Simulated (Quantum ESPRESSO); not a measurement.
# 1T-SnSSe, 1 layer, stepped through biaxial strain, part 5 of 7

Wanted: a table for 1T-SnSSe, 1 layer against biaxial strain, and what can be fitted to it.

Quantum ESPRESSO 7.5; plane-wave DFT, PBE, GBRV ultrasoft pseudopotentials.

So far. Step 3 (Relaxing the ions, -4 %): The relaxation lowers the energy by 9 meV an atom. Step 6 (Band structure, -4 %): Along this path the valence top lies at Γ and the conduction bottom at M.

**7. Relaxing the ions, -3 %**

m1.relax.in reads:

```
&control
  prefix = 'm1.relax'
  outdir = './out'
  pseudo_dir = './pseudo'
  nstep = 40
  forc_conv_thr = 0.0003
  calculation = 'relax'
  tstress = .true.
/
&system
  ibrav = 0
  nat = 3
  ntyp = 3
  ecutwfc = 50
  ecutrho = 250
  occupations = 'smearing'
  smearing = 'fd'
  degauss = 0.002
/
&electrons
  conv_thr = 1e-09
  mixing_beta = 0.4
  electron_maxstep = 120
  mixing_mode = 'plain'
/
&ions
/
ATOMIC_SPECIES
  Se  78.9710  se_pbe_v1.uspp.F.UPF
  Sn  118.7100  sn_pbe_v1.4.uspp.F.UPF
  S   32.0600  s_pbe_v1.4.uspp.F.UPF
CELL_PARAMETERS angstrom
  3.64903119607000 0.00000000000000 0.00000000000000
  -1.82451559755000 3.16015371516000 0.00000000000000
  0.00000000000000 0.00000000000000 17.04787102000000
ATOMIC_POSITIONS crystal
  Se  0.666666666700 0.333333333300 0.410376054200
  Sn  0.000000000000 0.000000000000 0.505617380500
  S   0.333333333300 0.666666666700 0.591603309700
K_POINTS automatic
  12 12 1 0 0 0
```

Launch:

```
> OMP_NUM_THREADS=1 mpirun -n 4 pw.x -nk 4 -in m1.relax.in > m1.relax.out
```

The log of the run:

```text
[banner, memory and clock lines left out]
Program PWSCF v.7.5 starts
[...]
Message from routine setup:
[...]
number of electrons       =        26.00
     number of Kohn-Sham states=           17
     kinetic-energy cutoff     =      50.0000  Ry
     charge density cutoff     =     250.0000  Ry
[...]
number of k points=    19  Fermi-Dirac smearing, width (Ry)=  0.0020
[...]
Dense  grid:    88549 G-vectors     FFT dimensions: (  36,  36, 180)
[...]
negative rho (up, down):  1.409E-04 0.000E+00
     Starting wfcs are   17 randomized atomic wfcs
[...]
negative rho (up, down):  6.193E-05 0.000E+00
[...]
estimated scf accuracy    <       0.48693156 Ry
[...]
negative rho (up, down):  1.132E-04 0.000E+00
[...]
estimated scf accuracy    <       0.07856676 Ry
[...]
negative rho (up, down):  1.575E-04 0.000E+00
[...]
estimated scf accuracy    <       0.02007557 Ry
[...]
negative rho (up, down):  1.841E-04 0.000E+00
[...]
estimated scf accuracy    <       0.01950298 Ry
[...]
negative rho (up, down):  2.227E-04 0.000E+00
[...]
estimated scf accuracy    <       0.00116706 Ry
[...]
negative rho (up, down):  2.330E-04 0.000E+00
[...]
estimated scf accuracy    <       0.00019411 Ry
[...]
negative rho (up, down):  2.376E-04 0.000E+00
[...]
estimated scf accuracy    <       0.00001106 Ry
[...]
negative rho (up, down):  2.398E-04 0.000E+00
[...]
estimated scf accuracy    <       0.00000492 Ry
[...]
negative rho (up, down):  2.411E-04 0.000E+00
[...]
estimated scf accuracy    <       0.00000098 Ry
[...]
negative rho (up, down):  2.419E-04 0.000E+00
[...]
estimated scf accuracy    <       0.00000011 Ry
[...]
negative rho (up, down):  2.423E-04 0.000E+00
[...]
estimated scf accuracy    <       0.00000005 Ry
[...]
negative rho (up, down):  2.426E-04 0.000E+00
[...]
estimated scf accuracy    <          3.5E-09 Ry
[...]
negative rho (up, down):  2.430E-04 0.000E+00
[...]
the Fermi energy is    -0.7694 ev
!    total energy              =    -227.01316510 Ry
     estimated scf accuracy    <          1.0E-10 Ry
     smearing contrib. (-TS)   =      -0.00000000 Ry
     internal energy E=F+TS    =    -227.01316510 Ry
[...]
one-electron contribution =    -696.63834056 Ry
     hartree contribution      =     355.69144975 Ry
     xc contribution           =     -81.28692363 Ry
     ewald contribution        =     195.22064935 Ry
     convergence has been achieved in  13 iterations
     negative rho (up, down):  2.430E-04 0.000E+00
[...]
Total force =     0.022873     Total SCF correction =     0.000025
[...]
negative rho (up, down):  2.430E-04 0.000E+00
[...]
negative rho (up, down):  2.425E-04 0.000E+00
[...]
negative rho (up, down):  2.421E-04 0.000E+00
[...]
estimated scf accuracy    <       0.00001131 Ry
[...]
negative rho (up, down):  2.423E-04 0.000E+00
[...]
estimated scf accuracy    <       0.00000226 Ry
[...]
negative rho (up, down):  2.426E-04 0.000E+00
[...]
estimated scf accuracy    <       0.00000049 Ry
[...]
negative rho (up, down):  2.428E-04 0.000E+00
[...]
estimated scf accuracy    <       0.00000027 Ry
[...]
negative rho (up, down):  2.429E-04 0.000E+00
[...]
estimated scf accuracy    <       0.00000004 Ry
[...]
negative rho (up, down):  2.430E-04 0.000E+00
[...]
estimated scf accuracy    <          2.5E-09 Ry
[...]
negative rho (up, down):  2.431E-04 0.000E+00
[...]
the Fermi energy is    -0.7631 ev
!    total energy              =    -227.01362607 Ry
     estimated scf accuracy    <          3.4E-10 Ry
     smearing contrib. (-TS)   =      -0.00000000 Ry
     internal energy E=F+TS    =    -227.01362607 Ry
[...]
one-electron contribution =    -695.05916428 Ry
     hartree contribution      =     354.90740655 Ry
     xc contribution           =     -81.27734546 Ry
     ewald contribution        =     194.41547713 Ry
     convergence has been achieved in   7 iterations
     negative rho (up, down):  2.431E-04 0.000E+00
[...]
Total force =     0.017446     Total SCF correction =     0.000091
[...]
negative rho (up, down):  2.431E-04 0.000E+00
[...]
negative rho (up, down):  2.427E-04 0.000E+00
[...]
negative rho (up, down):  2.422E-04 0.000E+00
[...]
estimated scf accuracy    <       0.00001378 Ry
[...]
negative rho (up, down):  2.424E-04 0.000E+00
[...]
estimated scf accuracy    <       0.00000276 Ry
[...]
negative rho (up, down):  2.427E-04 0.000E+00
[...]
estimated scf accuracy    <       0.00000060 Ry
[...]
negative rho (up, down):  2.429E-04 0.000E+00
[...]
estimated scf accuracy    <       0.00000032 Ry
[...]
negative rho (up, down):  2.430E-04 0.000E+00
[...]
estimated scf accuracy    <       0.00000005 Ry
[...]
negative rho (up, down):  2.431E-04 0.000E+00
[...]
estimated scf accuracy    <          2.8E-09 Ry
[...]
negative rho (up, down):  2.432E-04 0.000E+00
[...]
estimated scf accuracy    <          4.7E-10 Ry
[...]
negative rho (up, down):  2.432E-04 0.000E+00
[...]
the Fermi energy is    -0.7567 ev
!    total energy              =    -227.01399237 Ry
     estimated scf accuracy    <          2.4E-11 Ry
     smearing contrib. (-TS)   =      -0.00000000 Ry
     internal energy E=F+TS    =    -227.01399236 Ry
[...]
one-electron contribution =    -693.31332583 Ry
     hartree contribution      =     354.04071665 Ry
     xc contribution           =     -81.26682627 Ry
     ewald contribution        =     193.52544308 Ry
     convergence has been achieved in   8 iterations
     negative rho (up, down):  2.432E-04 0.000E+00
[...]
Total force =     0.011540     Total SCF correction =     0.000020
[...]
negative rho (up, down):  2.432E-04 0.000E+00
[...]
negative rho (up, down):  2.436E-04 0.000E+00
[...]
negative rho (up, down):  2.419E-04 0.000E+00
[...]
estimated scf accuracy    <       0.00003031 Ry
[...]
negative rho (up, down):  2.420E-04 0.000E+00
[...]
estimated scf accuracy    <       0.00000635 Ry
[...]
negative rho (up, down):  2.423E-04 0.000E+00
[...]
estimated scf accuracy    <       0.00000131 Ry
[...]
negative rho (up, down):  2.425E-04 0.000E+00
[...]
estimated scf accuracy    <       0.00000023 Ry
[...]
negative rho (up, down):  2.428E-04 0.000E+00
[...]
estimated scf accuracy    <       0.00000024 Ry
[...]
negative rho (up, down):  2.429E-04 0.000E+00
[...]
estimated scf accuracy    <          6.5E-09 Ry
[...]
negative rho (up, down):  2.429E-04 0.000E+00
[...]
estimated scf accuracy    <          1.1E-09 Ry
[...]
negative rho (up, down):  2.430E-04 0.000E+00
[...]
estimated scf accuracy    <          5.1E-11 Ry
[...]
negative rho (up, down):  2.431E-04 0.000E+00
[...]
the Fermi energy is    -0.7481 ev
!    total energy              =    -227.01426477 Ry
     estimated scf accuracy    <          6.1E-12 Ry
     smearing contrib. (-TS)   =      -0.00000000 Ry
     internal energy E=F+TS    =    -227.01426477 Ry
[...]
one-electron contribution =    -690.69222474 Ry
     hartree contribution      =     352.73926285 Ry
     xc contribution           =     -81.25117693 Ry
     ewald contribution        =     192.18987405 Ry
     convergence has been achieved in   9 iterations
     negative rho (up, down):  2.431E-04 0.000E+00
[...]
Total force =     0.002852     Total SCF correction =     0.000004
[...]
negative rho (up, down):  2.431E-04 0.000E+00
[...]
negative rho (up, down):  2.426E-04 0.000E+00
[...]
negative rho (up, down):  2.426E-04 0.000E+00
[...]
estimated scf accuracy    <       0.00000337 Ry
[...]
negative rho (up, down):  2.427E-04 0.000E+00
[...]
estimated scf accuracy    <       0.00000067 Ry
[...]
negative rho (up, down):  2.428E-04 0.000E+00
[...]
estimated scf accuracy    <       0.00000014 Ry
[...]
negative rho (up, down):  2.429E-04 0.000E+00
[...]
estimated scf accuracy    <       0.00000006 Ry
[...]
negative rho (up, down):  2.429E-04 0.000E+00
[...]
estimated scf accuracy    <       0.00000002 Ry
[...]
negative rho (up, down):  2.429E-04 0.000E+00
[...]
estimated scf accuracy    <          6.6E-10 Ry
[...]
negative rho (up, down):  2.429E-04 0.000E+00
[...]
estimated scf accuracy    <          9.3E-11 Ry
[...]
negative rho (up, down):  2.429E-04 0.000E+00
[...]
the Fermi energy is    -0.7454 ev
!    total energy              =    -227.01428282 Ry
     estimated scf accuracy    <          1.2E-11 Ry
     smearing contrib. (-TS)   =      -0.00000001 Ry
     internal energy E=F+TS    =    -227.01428281 Ry
[...]
one-electron contribution =    -689.83192096 Ry
     hartree contribution      =     352.31207482 Ry
     xc contribution           =     -81.24607606 Ry
     ewald contribution        =     191.75163940 Ry
     convergence has been achieved in   8 iterations
     negative rho (up, down):  2.429E-04 0.000E+00
[...]
Total force =     0.000050     Total SCF correction =     0.000008
[...]
negative rho (up, down):  2.429E-04 0.000E+00
[...]
```

Run time: 99 s. Hardware: 4 MPI ranks of Arm Neoverse V1, shared host; peak memory 0.67 GiB; 6.6 min of CPU time.

Relaxation path:

| step | energy less that of the first step (eV) | largest force (eV/Å) |
| --- | --- | --- |
| 1 | 0.0000 | 0.4190 |
| 2 | -0.0063 | 0.3180 |
| 3 | -0.0113 | 0.2106 |
| 4 | -0.0150 | 0.0526 |
| 5 | -0.0152 | 0.0010 |

The atoms that moved most (Å):

| atom | dx | dy | dz | length |
| --- | --- | --- | --- | --- |
| Se1 | 0.000 | 0.000 | -0.037 | 0.037 |
| S3 | 0.000 | 0.000 | 0.037 | 0.037 |

Final coordinates:

```
Se Sn S
1.0
     3.64903    0.00000    0.00000
    -1.82452    3.16015    0.00000
     0.00000    0.00000   17.04787
Se Sn S
1 1 1
Direct
  0.66667 0.33333 0.40821
  0.00000 0.00000 0.50562
  0.33333 0.66667 0.59376
```

The relaxation lowers the energy by 5 meV an atom.

This step gave:

| Property | Result |
| --- | --- |
| free energy | -3088.6867 eV |
| Fermi energy | -0.7454 eV |

**8. SCF with pw.x, -3 %**

m1.scf.in reads:

```
&control
  prefix = 'm1.scf'
  outdir = './out'
  pseudo_dir = './pseudo'
  calculation = 'scf'
  tprnfor = .true.
  tefield = .true.
  dipfield = .true.
/
&system
  ibrav = 0
  nat = 3
  ntyp = 3
  ecutwfc = 40
  ecutrho = 200
  occupations = 'smearing'
  smearing = 'fd'
  degauss = 0.002
  edir = 3
  emaxpos = 0.97
  eopreg = 0.04
  eamp = 0.0
  nbnd = 17
/
&electrons
  conv_thr = 1e-09
  mixing_beta = 0.4
  electron_maxstep = 120
  mixing_mode = 'plain'
/
ATOMIC_SPECIES
  Se  78.9710  se_pbe_v1.uspp.F.UPF
  Sn  118.7100  sn_pbe_v1.4.uspp.F.UPF
  S   32.0600  s_pbe_v1.4.uspp.F.UPF
CELL_PARAMETERS angstrom
  3.64903119607000 0.00000000000000 0.00000000000000
  -1.82451559755000 3.16015371516000 0.00000000000000
  0.00000000000000 0.00000000000000 17.04787102000000
ATOMIC_POSITIONS crystal
  Se  0.666666666700 0.333333333300 0.408210664100
  Sn  0.000000000000 0.000000000000 0.505621567800
  S   0.333333333300 0.666666666700 0.593764512500
K_POINTS automatic
  12 12 1 0 0 0
```

Launch:

```
> OMP_NUM_THREADS=1 mpirun -n 4 pw.x -nk 4 -in m1.scf.in > m1.scf.out
```

The log of the run:

```text
[banner, memory and clock lines left out]
Program PWSCF v.7.5 starts
[...]
number of electrons       =        26.00
     number of Kohn-Sham states=           17
     kinetic-energy cutoff     =      40.0000  Ry
     charge density cutoff     =     200.0000  Ry
[...]
number of k points=    74  Fermi-Dirac smearing, width (Ry)=  0.0020
[...]
Dense  grid:    63361 G-vectors     FFT dimensions: (  32,  32, 150)
[...]
negative rho (up, down):  1.555E-04 0.000E+00
[...]
Starting wfcs are   17 randomized atomic wfcs
[...]
negative rho (up, down):  6.008E-05 0.000E+00
[...]
estimated scf accuracy    <       0.48637238 Ry
[...]
negative rho (up, down):  9.001E-05 0.000E+00
[...]
estimated scf accuracy    <       0.14069751 Ry
[...]
negative rho (up, down):  1.123E-04 0.000E+00
[...]
estimated scf accuracy    <       0.29924420 Ry
[...]
negative rho (up, down):  1.410E-04 0.000E+00
[...]
estimated scf accuracy    <       0.02193178 Ry
[...]
negative rho (up, down):  1.778E-04 0.000E+00
[...]
estimated scf accuracy    <       0.00159550 Ry
[...]
negative rho (up, down):  1.868E-04 0.000E+00
[...]
estimated scf accuracy    <       0.00047230 Ry
[...]
negative rho (up, down):  1.904E-04 0.000E+00
[...]
estimated scf accuracy    <       0.00003704 Ry
[...]
negative rho (up, down):  1.927E-04 0.000E+00
[...]
estimated scf accuracy    <       0.00000503 Ry
[...]
negative rho (up, down):  1.939E-04 0.000E+00
[...]
estimated scf accuracy    <       0.00000084 Ry
[...]
negative rho (up, down):  1.944E-04 0.000E+00
[...]
estimated scf accuracy    <       0.00000014 Ry
[...]
negative rho (up, down):  1.948E-04 0.000E+00
[...]
estimated scf accuracy    <       0.00000003 Ry
[...]
negative rho (up, down):  1.950E-04 0.000E+00
[...]
Total length         30.9272 bohr
[...]
estimated scf accuracy    <          1.1E-09 Ry
[...]
negative rho (up, down):  1.954E-04 0.000E+00
[...]
Computed dipole along edir(3) :
        Dipole               -0.0415 Ry au,         -0.1054 Debye
        Dipole field         -0.0004 Ry au,
        Potential amp.        0.0243 Ry
        Total length         30.9272 bohr
[...]
the Fermi energy is    -0.7440 ev
!    total energy              =    -227.00783518 Ry
     estimated scf accuracy    <          4.5E-10 Ry
     smearing contrib. (-TS)   =      -0.00000001 Ry
     internal energy E=F+TS    =    -227.00783518 Ry
[...]
one-electron contribution =    -689.82351518 Ry
     hartree contribution      =     352.31157871 Ry
     xc contribution           =     -81.24755442 Ry
     ewald contribution        =     191.75163942 Ry
     electric field correction =       0.00001630 Ry
     convergence has been achieved in  13 iterations
     negative rho (up, down):  1.954E-04 0.000E+00
[...]
Total force =     0.000455     Total SCF correction =     0.000056
[...]
```

Run time: 61 s. Hardware: 4 MPI ranks; peak memory 0.57 GiB.

Numbers from this step:

| Quantity | Value |
| --- | --- |
| free energy | -3088.5989 eV |
| Fermi energy | -0.744 eV |
| dipole along the normal | -0.02194 e·Å |
| valence top, on the run's zero | -1.099 eV |
| conduction bottom, on the run's zero | -0.3930 eV |
| gap by band count | 0.7056 eV |

(Continued in part 6 of 7.)

[Logs are printed without paths, hosts, clocks, repeated set-up lines and the standing remarks that a program may print on its own settings, such as how far it seeks lower states.]

[Hosts, paths, dates, database ids (printed as entryN), source tags and the programs' standing remarks are cut or masked in the printed files.]

[Maps of the electrostatic potential energy from the unnamed code leave out the sawtooth potential of an applied field or a dipole correction, so their vacuum need not be flat; planar profiles and work functions include it.]
